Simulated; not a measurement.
# Offsets and T(E) for GaN/AlN, part 3 of 5

Aim: the band alignment of GaN/AlN and what a thin layer of the second crystal passes. The lead is GaN zinc blende(001) and the layer set into it AlN zinc blende(001), on a common net of side 3.217 Å (+0.0 % and +3.4 % against typed lattice constants near PBE's). Layer spacings come from each crystal relaxed along the normal on that net, and the joins take bond lengths estimated from both crystals. The first steps treat the bulk crystals alone. PBEsol has lattice constants of its own, so the true strain differs. A measured valence offset exists (0.60 eV, GaN higher) and is compared at the end.

PBEsol DFT, plane waves, PAW files (the session's first sound run).

So far. Step 5 (Band edges, strain 0.034, crystal AlN zinc blende(001)): The searched edges give 2.78 eV, as on the mesh. Step 6 (Transmission through the layer, stack GaN 16 / AlN 2 …): At the listed wavevectors the lead's channels close after +0.06 eV and open again at +1.68 eV (grid energies). Its valence band reaches above the zero since the cell's top filled level lies under the lead's edge, as confinement in a finite cell can make it.

## Step 7: Transmission through the layer, stack GaN 16 / AlN 4, barrier thickness 4.19 Å

Level of this step: PBEsol DFT, plane waves, PAW files; ballistic transmission by layer matching, the first crystal as both leads.

System of this step: GaN (16) / AlN (4). The cell holds 20 atoms: 10 N, 8 Ga and 2 Al. Its edges and angles: a = 3.217 Å, b = 3.217 Å, c = 21.932 Å, α = 90.0°, β = 90.0°, γ = 90.0°. Regions: 0: GaN, 16 atoms (8 N and 8 Ga); 1: AlN, 4 atoms (2 N and 2 Al). The structure's axis is c.

A thicker layer on the same net, with the same lead.

Contents of input.yaml:

```yaml
crystal:
  lattice:
    - [3.217, 0.0, 0.0]
    - [0.0, 3.217, 0.0]
    - [0.0, 0.0, 21.9322167786]
  atoms:
    - { symbol: "N", position: [0.5, 0.0, 0.0] }
    - { symbol: Ga, position: [0.5, 0.5, 0.050623275] }
    - { symbol: "N", position: [0.0, 0.5, 0.10124655] }
    - { symbol: Ga, position: [0.0, 0.0, 0.1518698251] }
    - { symbol: "N", position: [0.5, 0.0, 0.2024931001] }
    - { symbol: Ga, position: [0.5, 0.5, 0.2531163751] }
    - { symbol: "N", position: [0.0, 0.5, 0.3037396501] }
    - { symbol: Ga, position: [0.0, 0.0, 0.3543629252] }
    - { symbol: "N", position: [0.5, 0.0, 0.4049862002] }
    - { symbol: Ga, position: [0.5, 0.5, 0.4556094752] }
    - { symbol: "N", position: [0.0, 0.5, 0.5062327502] }
    - { symbol: Ga, position: [0.0, 0.0, 0.5568560252] }
    - { symbol: "N", position: [0.5, 0.0, 0.6074793003] }
    - { symbol: Ga, position: [0.5, 0.5, 0.6581025753] }
    - { symbol: "N", position: [0.0, 0.5, 0.7087258503] }
    - { symbol: Ga, position: [0.0, 0.0, 0.7593491253] }
    - { symbol: "N", position: [0.5, 0.0, 0.8088361364] }
    - { symbol: Al, position: [0.5, 0.5, 0.8563350371] }
    - { symbol: "N", position: [0.0, 0.5, 0.9038339378] }
    - { symbol: Al, position: [0.0, 0.0, 0.9513328385] }
kpoints:
  mp_grid: { grid: [8, 8, 1] }
scf:
  occupations: { method: fixed }
  max_iter: 120
hamiltonian:
  xc: pbesol
output:
  eigenvalues: true
  transmission:
    leads: [[7, 9]]
    kpoints: [[0.0, 0.0]]
    e_range: [-1.5, 3.6]
    de: 0.06
  write_potential: true
  write_density: true
  volumetric_format: npy
  elf: true
```

Started as:

```bash
dft run input.yaml --threads 4 --pin off --max-ram 10240MiB --backend cpu --events-out ev --progress --plain --runs-dir out
```

Numbers of over 12 decimals in the logs are rounded to 6 here.

The program printed:

```text
[...]
Crystal: 20 atoms, lattice volume = 226.978 Å³
Basis set: ecut = 420 eV, 4457 PW (Γ)
Bands: 100, of which v1, the nominal top of the filled ones, is band 80 counted from 1 (79 counted from 0)
Symmetry: 4 space group operations
[...]
k-points: 25 of 64
[...]
SCF iter   1: F=—  HF=-34794.460387 eV  |F-HF|=—  |Δ(HF+E_count)|=         —  Δρ=1.18e-2  dr2=3.30e-1  ethr=1.77e-3  ⟨swp⟩=4.8  Hψ=7858  notcnv=0  defer=430
[...]
SCF iter   8: F=-34794.366601 eV  HF=-34794.366601 eV  |F-HF|=5.25e-9  |Δ(HF+E_count)|=   2.63e-8  Δρ=2.16e-6  dr2=6.76e-9  ethr=6.25e-11  ⟨swp⟩=12.8  Hψ=10133  notcnv=0
SCF 1 converged in 8 iterations: F = -34794.366601 eV  dr2 = 6.76e-9
[...]
transmission: 3 of 28 steps passed
transmission: 11 of 28 steps passed
[...]
transmission: 28 of 28 steps passed
SCF converged after 8 iterations
Free energy (F): -34794.366601 eV
[...]
Internal energy: -34794.366601 eV  (E = F + TS)
E sigma→0 (E₀):  -34794.366601 eV
Fermi energy:    9.024755 eV
[...]
--- Band table (eV; the first three rows and the last of 25) ---
  k-point 0: bands = [... 76 lower, 8.6844, 8.9541, 8.9557, 9.0248, 10.8821, 11.9070, 11.9326, 12.1999, ... 16 higher]
  k-point 1: bands = [... 76 lower, 8.6569, 8.7822, 8.8702, 8.9072, 11.7121, 12.2813, 12.4545, 12.5539, ... 16 higher]
  k-point 2: bands = [... 76 lower, 8.4829, 8.5152, 8.5621, 8.7438, 12.9093, 12.9905, 13.2307, 13.4555, ... 16 higher]
  k-point 24: bands = [... 76 lower, 6.4645, 6.4743, 6.4786, 6.4942, 12.0571, 12.1522, 12.9244, 13.0679, ... 16 higher]
--- Transmission ---
  basis      : 89 plane waves across, 28 finite elements along
  points     : 1, as listed
[...]
channels       : 0.000000e0 a spin
[...]
slowest decay  : 0.1225 /Å at (0.0000, 0.0000)
  junction   : crystal 0 to crystal 0, 9.95 to 29.66 Å
    transmission   : 0.000000e0 a spin
[...]
```

Wall time 18 s (4 threads of Arm Neoverse V2, shared host); peak memory 0.97 GiB; 71 s of CPU time.

This step gave:

```
free energy                      : -34794.3666 eV
Fermi energy                     : 9.025 eV
gap on the k-mesh                : 1.857 eV
potential step in the lower lead : 1.5 meV
```

One spin. Transmission, mean over the listed wavevectors against energy, zero at the highest filled level on the SCF mesh:

| energy (eV) | transmission, mean over the listed wavevectors |
| --- | --- |
| -1.50 | 2.13 |
| -1.32 | 1.84 |
| -1.14 | 1.58 |
| -0.96 | 1.35 |
| -0.78 | 1.16 |
| -0.60 | 0.995 |
| -0.42 | 0.852 |
| -0.24 | 0.712 |
| -0.12 | 0.603 |
| 0.00 | 0.435 |
| 0.06 | 0.297 |
| 0.24 | 0 |
| 0.42 | 0 |
| 0.60 | 0 |
| 0.78 | 0 |
| 0.96 | 0 |
| 1.14 | 0 |
| 1.32 | 0 |
| 1.50 | 0 |
| 1.68 | 0.00300 |
| 1.86 | 0.327 |
| 2.04 | 0.469 |
| 2.22 | 0.554 |
| 2.34 | 0.596 |
| 2.52 | 0.646 |
| 2.70 | 0.687 |
| 2.88 | 0.726 |
| 3.06 | 0.750 |
| 3.24 | 1.12 |
| 3.42 | 1.51 |
| 3.60 | 1.66 |

Electrostatic potential energy in the ca plane at fractional y = 0.000, with atoms of N and Ga and Al within 0.2 Å of it. With pseudopotentials it is smooth inside the atoms' cores, unlike the true potential.

Values in eV, 5 rows by 16 columns, each cell a mean:
```
 11  13   2 -12   4  13  11  -9  -6  12  13   0 -11   6  13   9
 -5  12  10   3 -14  10  12   5  -6  -2  12   9   2 -14  11  11
-25  12  12   8 -40   5  12  11 -19 -20  12  11   5 -40   8  12
  4  13   8  -2  -2  12  11   0  -2   6  12   7  -2  -1  12  11
 11  13   0 -12   3  13  10 -11  -7  12  13  -2 -12   5  13   9
```
Columns run along c (16.0 Å, from fractional 0.00 to 0.73 of the cell; values clipped at the 3rd and 97th percentile), rows up along a (3.2 Å). Atoms in or near the plane, at fractional coordinates: N at (0.00, 0.50), Ga at (0.15, 0.00), N at (0.20, 0.50), Ga at (0.35, 0.00), N at (0.40, 0.50), Ga at (0.56, 0.00), N at (0.61, 0.50).

ELF in the ca plane at fractional y = 0.000, with atoms of N and Ga and Al within 0.2 Å of it. It is the smooth field of the valence electrons, not physical close to the nuclei.

Values, 5 rows by 16 columns, each cell a mean:
```
0.07 0.15 0.18 0.29 0.05 0.16 0.11 0.33 0.11 0.10 0.13 0.23 0.22 0.08 0.08 0.37
0.07 0.16 0.59 0.68 0.20 0.10 0.38 0.71 0.44 0.07 0.21 0.65 0.64 0.15 0.20 0.80
0.10 0.14 0.66 0.52 0.31 0.06 0.50 0.47 0.58 0.06 0.24 0.57 0.64 0.23 0.23 0.70
0.07 0.17 0.47 0.64 0.14 0.12 0.29 0.68 0.34 0.07 0.20 0.56 0.56 0.11 0.16 0.77
0.07 0.14 0.14 0.18 0.04 0.16 0.08 0.22 0.06 0.11 0.13 0.16 0.13 0.08 0.07 0.20
```
Columns run along c (16.0 Å, from fractional 0.27 to 1.00 of the cell), rows up along a (3.2 Å). Atoms in or near the plane, at fractional coordinates: Ga at (0.35, 0.00), N at (0.40, 0.50), Ga at (0.56, 0.00), N at (0.61, 0.50), Ga at (0.76, 0.00), N at (0.81, 0.50), Al at (0.95, 0.00).

Valence density in the ca plane at fractional y = 0.000, with atoms of N and Ga and Al within 0.2 Å of it. It is the smooth field of the valence electrons, not physical close to the nuclei.

Values in e/Å³, 5 rows by 16 columns, each cell a mean:
```
 0  0  0  8  0  0  0  6  3  0  0  1  8  0  0  0
 1  0  0  1  2  0  0  0  1  1  0  0  1  2  0  0
 2  0  0  1  3  1  0  0  2  2  0  0  1  3  1  0
 1  0  0  1  1  0  0  0  1  1  0  0  1  1  0  0
 0  0  1 16  0  0  0 11  5  0  0  1 15  0  0  0
```
Columns run along c (16.0 Å, from fractional 0.00 to 0.73 of the cell), rows up along a (3.2 Å). Atoms in or near the plane, at fractional coordinates: N at (0.00, 0.50), Ga at (0.15, 0.00), N at (0.20, 0.50), Ga at (0.35, 0.00), N at (0.40, 0.50), Ga at (0.56, 0.00), N at (0.61, 0.50).

At the listed wavevectors the lead's channels close after +0.06 eV and open again at +1.68 eV (grid energies). At +1.88 eV, 0.2 eV over the upper of these grid energies, the mean transmission is 0.35, and at -0.14 eV it is 0.62. In the worse lead the potential repeats within 1.5 meV, which the program lets pass.

## Step 8: T(E) of the stack, stack GaN 16 / AlN 8, barrier thickness 8.36 Å

System of this step: GaN (16) / AlN (8). The cell holds 24 atoms: 12 N, 8 Ga and 4 Al. Its edges and angles: a = 3.217 Å, b = 3.217 Å, c = 26.099 Å, α = 90.0°, β = 90.0°, γ = 90.0°. Regions: 0: GaN, 16 atoms (8 N and 8 Ga); 1: AlN, 8 atoms (4 N and 4 Al). The structure's axis is c.

A thicker layer on the same net, with the same lead.

Contents of input.yaml:

```yaml
crystal:
  lattice:
    - [3.217, 0.0, 0.0]
    - [0.0, 3.217, 0.0]
    - [0.0, 0.0, 26.0992415273]
  atoms:
    - { symbol: "N", position: [0.5, 0.0, 0.0] }
    - { symbol: Ga, position: [0.5, 0.5, 0.0425407244] }
    - { symbol: "N", position: [0.0, 0.5, 0.0850814489] }
    - { symbol: Ga, position: [0.0, 0.0, 0.1276221733] }
    - { symbol: "N", position: [0.5, 0.0, 0.1701628977] }
    - { symbol: Ga, position: [0.5, 0.5, 0.2127036222] }
    - { symbol: "N", position: [0.0, 0.5, 0.2552443466] }
    - { symbol: Ga, position: [0.0, 0.0, 0.2977850711] }
    - { symbol: "N", position: [0.5, 0.0, 0.3403257955] }
    - { symbol: Ga, position: [0.5, 0.5, 0.3828665199] }
    - { symbol: "N", position: [0.0, 0.5, 0.4254072444] }
    - { symbol: Ga, position: [0.0, 0.0, 0.4679479688] }
    - { symbol: "N", position: [0.5, 0.0, 0.5104886932] }
    - { symbol: Ga, position: [0.5, 0.5, 0.5530294177] }
    - { symbol: "N", position: [0.0, 0.5, 0.5955701421] }
    - { symbol: Ga, position: [0.0, 0.0, 0.6381108666] }
    - { symbol: "N", position: [0.5, 0.0, 0.6796967438] }
    - { symbol: Al, position: [0.5, 0.5, 0.7196119339] }
    - { symbol: "N", position: [0.0, 0.5, 0.759527124] }
    - { symbol: Al, position: [0.0, 0.0, 0.7994423141] }
    - { symbol: "N", position: [0.5, 0.0, 0.8393575042] }
    - { symbol: Al, position: [0.5, 0.5, 0.8792726943] }
    - { symbol: "N", position: [0.0, 0.5, 0.9191878844] }
    - { symbol: Al, position: [0.0, 0.0, 0.9591030745] }
kpoints:
  mp_grid: { grid: [8, 8, 1] }
scf:
  occupations: { method: fixed }
  max_iter: 120
hamiltonian:
  xc: pbesol
output:
  eigenvalues: true
  transmission:
    leads: [[7, 9]]
    kpoints: [[0.0, 0.0]]
    e_range: [-1.5, 3.6]
    de: 0.06
  write_potential: true
  write_density: true
  volumetric_format: npy
```

The program printed:

```text
[...]
Crystal: 24 atoms, lattice volume = 270.103 Å³
Basis set: ecut = 420 eV, 5295 PW (Γ)
Bands: 112, of which v1, the nominal top of the filled ones, is band 88 counted from 1 (87 counted from 0)
Symmetry: 4 space group operations
[...]
k-points: 25 of 64
[...]
k-point 24: bands = [... 84 lower, 6.2576, 6.2661, 6.2713, 6.2923, 11.6045, 11.7077, 12.4753, 12.5000, ... 20 higher]
--- Transmission ---
  basis      : 89 plane waves across, 33 finite elements along
  points     : 1, as listed
[...]
channels       : 0.000000e0 a spin
[...]
slowest decay  : 0.1225 /Å at (0.0000, 0.0000)
  junction   : crystal 0 to crystal 0, 9.95 to 33.83 Å
    transmission   : 0.000000e0 a spin
[...]
[key lines of the parts left out:]
SCF converged after 8 iterations
Free energy (F): -36606.099303 eV
Fermi energy:    8.713872 eV
```

It took 25 s on 4 threads; peak memory 1.2 GiB.

At the listed wavevectors the lead's channels close after +0.12 eV and open again at +1.74 eV (grid energies). At +1.94 eV, 0.2 eV over the upper of these grid energies, the mean transmission is 0.060, and at -0.08 eV it is 0.16. In the worse lead the potential repeats within 1.3 meV, which the program lets pass.

## Step 9: T(E) of the stack, stack GaN 16 / AlN 10, barrier thickness 10.44 Å

System of this step: GaN (16) / AlN (10). The cell holds 26 atoms: 13 N, 8 Ga and 5 Al. Its edges and angles: a = 3.217 Å, b = 3.217 Å, c = 28.274 Å, α = 86.7°, β = 86.7°, γ = 90.0°. Regions: 0: GaN, 16 atoms (8 N and 8 Ga); 1: AlN, 10 atoms (5 N and 5 Al). The structure's axis is c.

A thicker layer on the same net, with the same lead.

Contents of input.yaml:

```yaml
crystal:
  lattice:
    - [3.217, 0.0, 0.0]
    - [0.0, 3.217, 0.0]
    - [1.6085, 1.6085, 28.1827539017]
  atoms:
    - { symbol: "N", position: [0.5, 0.0, 0.0] }
    - { symbol: Ga, position: [0.4803021265, 0.4803021265, 0.039395747] }
    - { symbol: "N", position: [-0.039395747, 0.460604253, 0.078791494] }
    - { symbol: Ga, position: [-0.0590936205, -0.0590936205, 0.1181872409] }
    - { symbol: "N", position: [0.421208506, -0.078791494, 0.1575829879] }
    - { symbol: Ga, position: [0.4015106326, 0.4015106326, 0.1969787349] }
    - { symbol: "N", position: [-0.1181872409, 0.3818127591, 0.2363744819] }
    - { symbol: Ga, position: [-0.1378851144, -0.1378851144, 0.2757702288] }
    - { symbol: "N", position: [0.3424170121, -0.1575829879, 0.3151659758] }
    - { symbol: Ga, position: [0.3227191386, 0.3227191386, 0.3545617228] }
    - { symbol: "N", position: [-0.1969787349, 0.3030212651, 0.3939574698] }
    - { symbol: Ga, position: [-0.2166766084, -0.2166766084, 0.4333532167] }
    - { symbol: "N", position: [0.2636255181, -0.2363744819, 0.4727489637] }
    - { symbol: Ga, position: [0.2439276446, 0.2439276446, 0.5121447107] }
    - { symbol: "N", position: [-0.2757702288, 0.2242297712, 0.5515404577] }
    - { symbol: Ga, position: [-0.2954681023, -0.2954681023, 0.5909362047] }
    - { symbol: "N", position: [0.1852761525, -0.3147238475, 0.629447695] }
    - { symbol: Al, position: [0.1667939951, 0.1667939951, 0.6664120098] }
    - { symbol: "N", position: [-0.3516881623, 0.1483118377, 0.7033763246] }
    - { symbol: Al, position: [-0.3701703197, -0.3701703197, 0.7403406394] }
    - { symbol: "N", position: [0.1113475229, -0.3886524771, 0.7773049542] }
    - { symbol: Al, position: [0.0928653655, 0.0928653655, 0.814269269] }
    - { symbol: "N", position: [-0.4256167919, 0.0743832081, 0.8512335838] }
    - { symbol: Al, position: [-0.4440989493, -0.4440989493, 0.8881978986] }
    - { symbol: "N", position: [0.0374188933, -0.4625811067, 0.9251622134] }
    - { symbol: Al, position: [0.0189367359, 0.0189367359, 0.9621265282] }
kpoints:
  mp_grid: { grid: [8, 8, 1] }
scf:
  occupations: { method: fixed }
  max_iter: 120
hamiltonian:
  xc: pbesol
output:
  eigenvalues: true
  transmission:
    leads: [[7, 9]]
    kpoints: [[0.0, 0.0]]
    e_range: [-1.5, 3.6]
    de: 0.06
  write_potential: true
  write_density: true
  volumetric_format: npy
```

The program printed:

```text
[...]
Crystal: 26 atoms, lattice volume = 291.666 Å³
Basis set: ecut = 420 eV, 5699 PW (Γ)
Bands: 118, of which v1, the nominal top of the filled ones, is band 92 counted from 1 (91 counted from 0)
Symmetry: 1 space group operations
k-points: 34 of 64 (time reversal used)
[...]
k-point 33: bands = [... 88 lower, 6.1640, 6.1700, 6.1935, 6.1959, 11.4734, 11.5232, 12.0156, 12.2658, ... 22 higher]
--- Transmission ---
  basis      : 89 plane waves across, 38 finite elements along
  points     : 1, as listed
[...]
channels       : 0.000000e0 a spin
[...]
slowest decay  : 0.1221 /Å at (0.0000, 0.0000)
  junction   : crystal 0 to crystal 0, 9.95 to 35.91 Å
    transmission   : 0.000000e0 a spin
[...]
[key lines of the parts left out:]
SCF converged after 8 iterations
Free energy (F): -37511.964759 eV
Fermi energy:    8.597690 eV
```

Wall time 39 s (4 threads); peak memory 1.5 GiB; 2.5 min of CPU time.

One spin. Table of transmission, mean over the listed wavevectors by energy, zero at the highest filled level on the SCF mesh:

| energy (eV) | transmission, mean over the listed wavevectors |
| --- | --- |
| -1.50 | 2.54 |
| -1.32 | 2.28 |
| -1.14 | 2.72 |
| -0.96 | 1.00 |
| -0.78 | 0.401 |
| -0.60 | 0.244 |
| -0.42 | 0.166 |
| -0.24 | 0.116 |
| -0.12 | 0.0894 |
| 0.00 | 0.0617 |
| 0.06 | 0.0453 |
| 0.24 | 0 |
| 0.42 | 0 |
| 0.60 | 0 |
| 0.78 | 0 |
| 0.96 | 0 |
| 1.14 | 0 |
| 1.32 | 0 |
| 1.50 | 0 |
| 1.68 | 0 |
| 1.86 | 0.0123 |
| 2.04 | 0.0303 |
| 2.22 | 0.0493 |
| 2.34 | 0.0625 |
| 2.52 | 0.0426 |
| 2.70 | 0.181 |
| 2.88 | 0.240 |
| 3.06 | 0.340 |
| 3.12 | 0.385 |
| 3.24 | 0.626 |
| 3.42 | 1.33 |
| 3.60 | 1.62 |

At the listed wavevectors the lead's channels close after +0.12 eV and open again at +1.80 eV (grid energies). At +2.00 eV, 0.2 eV over the upper of these grid energies, the mean transmission is 0.026, and at -0.08 eV it is 0.081. In the worse lead the potential repeats within 1.2 meV, which the program lets pass.

## Step 10: Transmission through the layer, stack GaN 16 / AlN 12, barrier thickness 12.53 Å

System of this step: GaN (16) / AlN (12). The cell holds 28 atoms: 14 N, 8 Ga and 6 Al. Its edges and angles: a = 3.217 Å, b = 3.217 Å, c = 30.266 Å, α = 90.0°, β = 90.0°, γ = 90.0°. Regions: 0: GaN, 16 atoms (8 N and 8 Ga); 1: AlN, 12 atoms (6 N and 6 Al). The structure's axis is c.

A thicker layer on the same net, with the same lead.

Contents of input.yaml:

```yaml
crystal:
  lattice:
    - [3.217, 0.0, 0.0]
    - [0.0, 3.217, 0.0]
    - [0.0, 0.0, 30.266266276]
  atoms:
    - { symbol: "N", position: [0.5, 0.0, 0.0] }
    - { symbol: Ga, position: [0.5, 0.5, 0.0366837664] }
    - { symbol: "N", position: [0.0, 0.5, 0.0733675328] }
    - { symbol: Ga, position: [0.0, 0.0, 0.1100512992] }
    - { symbol: "N", position: [0.5, 0.0, 0.1467350656] }
    - { symbol: Ga, position: [0.5, 0.5, 0.183418832] }
    - { symbol: "N", position: [0.0, 0.5, 0.2201025984] }
    - { symbol: Ga, position: [0.0, 0.0, 0.2567863648] }
    - { symbol: "N", position: [0.5, 0.0, 0.2934701312] }
    - { symbol: Ga, position: [0.5, 0.5, 0.3301538976] }
    - { symbol: "N", position: [0.0, 0.5, 0.366837664] }
    - { symbol: Ga, position: [0.0, 0.0, 0.4035214304] }
    - { symbol: "N", position: [0.5, 0.0, 0.4402051968] }
    - { symbol: Ga, position: [0.5, 0.5, 0.4768889632] }
    - { symbol: "N", position: [0.0, 0.5, 0.5135727296] }
    - { symbol: Ga, position: [0.0, 0.0, 0.550256496] }
    - { symbol: "N", position: [0.5, 0.0, 0.5861168775] }
    - { symbol: Al, position: [0.5, 0.5, 0.6205365901] }
    - { symbol: "N", position: [0.0, 0.5, 0.6549563027] }
    - { symbol: Al, position: [0.0, 0.0, 0.6893760153] }
    - { symbol: "N", position: [0.5, 0.0, 0.7237957279] }
    - { symbol: Al, position: [0.5, 0.5, 0.7582154405] }
    - { symbol: "N", position: [0.0, 0.5, 0.7926351532] }
    - { symbol: Al, position: [0.0, 0.0, 0.8270548658] }
    - { symbol: "N", position: [0.5, 0.0, 0.8614745784] }
    - { symbol: Al, position: [0.5, 0.5, 0.895894291] }
    - { symbol: "N", position: [0.0, 0.5, 0.9303140036] }
    - { symbol: Al, position: [0.0, 0.0, 0.9647337162] }
kpoints:
  mp_grid: { grid: [8, 8, 1] }
scf:
  occupations: { method: fixed }
  max_iter: 120
hamiltonian:
  xc: pbesol
output:
  eigenvalues: true
  dos: { projected: true, e_range: [-5, 7], de: 0.05 }
  transmission:
    leads: [[7, 9]]
    kpoints: [[0.0, 0.0]]
    e_range: [-1.5, 3.6]
    de: 0.06
  write_potential: true
  write_density: true
  volumetric_format: npy
checkpoint:
  write: b12.run
  compress: false
  write_wavefunctions: false
```

The program printed:

```text
[...]
Crystal: 28 atoms, lattice volume = 313.228 Å³
Basis set: ecut = 420 eV, 6117 PW (Γ)
Bands: 124, of which v1, the nominal top of the filled ones, is band 96 counted from 1 (95 counted from 0)
Symmetry: 4 space group operations
[...]
k-points: 25 of 64
[...]
k-point 24: bands = [... 92 lower, 6.1104, 6.1166, 6.1208, 6.1391, 11.3071, 11.3823, 12.0018, 12.0531, ... 24 higher]
--- Transmission ---
  basis      : 89 plane waves across, 40 finite elements along
  points     : 1, as listed
[...]
channels       : 0.000000e0 a spin
[...]
slowest decay  : 0.1222 /Å at (0.0000, 0.0000)
  junction   : crystal 0 to crystal 0, 9.95 to 37.99 Å
    transmission   : 0.000000e0 a spin
[...]
[key lines of the parts left out:]
SCF converged after 8 iterations
Free energy (F): -38417.830916 eV
Fermi energy:    8.500767 eV
```

The job ended after 36 s (4 threads; peak memory 1.4 GiB; 2.3 min of CPU time).

At the listed wavevectors the lead's channels close after +0.18 eV and open again at +1.80 eV (grid energies). At +2.00 eV, 0.2 eV over the upper of these grid energies, the mean transmission is 0.011, and at -0.02 eV it is 0.033. In the worse lead the potential repeats within 1.1 meV, which the program lets pass.

(Part 3 of 5 ends here.)

[Logs are printed without paths, hosts, clocks, repeated set-up lines and the standing remarks that a program may print on its own settings, such as how far it seeks lower states.]

[Hosts, paths, dates, database ids (printed as entryN), source tags and the programs' standing remarks are cut or masked in the printed files.]
